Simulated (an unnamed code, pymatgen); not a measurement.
## What cell gives these lines?

The list is the powder pattern of one crystalline phase, taken with neutrons of λ = 2.52 Å. Its formula is TaTiSe2S2.

Simulated with pymatgen: kinematic powder neutron diffraction, constant wavelength, bound coherent scattering lengths of natural elements, Lorentz factor 1/(sin² θ cos θ), nuclear scattering alone; isotropic B of 0.85 Å² (Ta), 1.3 Å² (Se), 1.6 Å² (Ti) and 2.01 Å² (S). In this Laue class inequivalent planes fall at the same angle; a line is named by one strong member, which may differ between radiations. Listed are all lines between 5° and 90°.

2θ in degrees (relative intensity): 10.689 (18), 21.473 (13), 32.454 (67), 43.751 (37), 50.271 (41), 50.701 (91), 52.394 (100), 53.638 (8.5), 55.516 (25), 56.866 (42), 58.823 (2.5), 63.367 (2.6), 65.935 (72), 67.958 (0.2), 71.625 (92), 74.742 (1.7), 81.390 (0.3), 81.519 (1.8), 85.190 (38)

Find the lattice, the cell and the symmetry.

The lines index on hexagonal axes, where 1/d² = 4(h² + hk + k²)/(3a²) + l²/c². Least squares over the listed lines gives 4/(3a²) = 0.113038 and 1/c² = 0.000607 Å⁻².

| 2θ (°) | 1/d² obs | hkl | 1/d² calc |
| --- | --- | --- | --- |
| 10.689 | 0.00546 | 003 | 0.00547 |
| 21.473 | 0.02186 | 006 | 0.02186 |
| 32.454 | 0.04919 | 009 | 0.04919 |
| 43.751 | 0.08744 | 0 0 12 | 0.08744 |
| 50.271 | 0.11364 | 101 | 0.11365 |
| 50.701 | 0.11547 | 012 | 0.11547 |
| 52.394 | 0.12276 | 104 | 0.12275 |
| 53.638 | 0.12822 | 015 | 0.12822 |
| 55.516 | 0.13663 | 0 0 15 | 0.13663 |
| 56.866 | 0.14279 | 107 | 0.14279 |
| 58.823 | 0.15190 | 018 | 0.15190 |
| 63.367 | 0.17376 | 1 0 10 | 0.17376 |
| 65.935 | 0.18652 | 0 1 11 | 0.18651 |
| 67.958 | 0.19675 | 0 0 18 | 0.19675 |
| 71.625 | 0.21566 | 1 0 13 | 0.21566 |
| 74.742 | 0.23206 | 0 1 14 | 0.23206 |
| 81.390 | 0.26779 | 0 0 21 | 0.26779 |
| 81.519 | 0.26849 | 1 0 16 | 0.26849 |
| 85.190 | 0.28853 | 0 1 17 | 0.28853 |

Cell: a = 3.4344 Å, c = 40.5807 Å; volume 414.5 Å³.

All indices obey -h+k+l=3n, so the lattice is rhombohedrally centred (R). The space group sets no further condition on zones or rows. Absences alone leave R3, R-3, R32, R3m and R-3m; intensities must choose among them.

In the model, 3 formula units of TaTiSe2S2 fill the cell, 23.0 Å³ a site, density 5.42 g/cm³.

The pattern was computed from this structure, TaTiSe2S2, R3m (no. 160):

```csv
site,atom,x,y,z
3a,Ta,2/3,1/3,0.2503
3a,Se,1/3,2/3,0.0426
3a,Se,1/3,2/3,0.1230
3a,Ti,0,0,0.0828
3a,S,0,0,0.2131
3a,S,1/3,2/3,0.2875
```

The structure is made up (other elements in a known structure type) and was relaxed with DFT (PBE) in that symmetry; it need not be stable.

What the underlying runs cost (TaTiSe2S2), all on 4 threads of Arm Neoverse V2, shared host:

| program | run | level | atoms | k-mesh | cutoff | wall time |
| --- | --- | --- | --- | --- | --- | --- |
| pymatgen | neutron powder pattern | – | – | – | – | 1.2 s |
| unnamed code | cell relaxation | PBE | 6 | 9×9×9 | 420 eV | 91 s |

[Logs are printed without paths, hosts, clocks, repeated set-up lines and the standing remarks that a program may print on its own settings, such as how far it seeks lower states.]

[A formula made up here can match a known compound.]
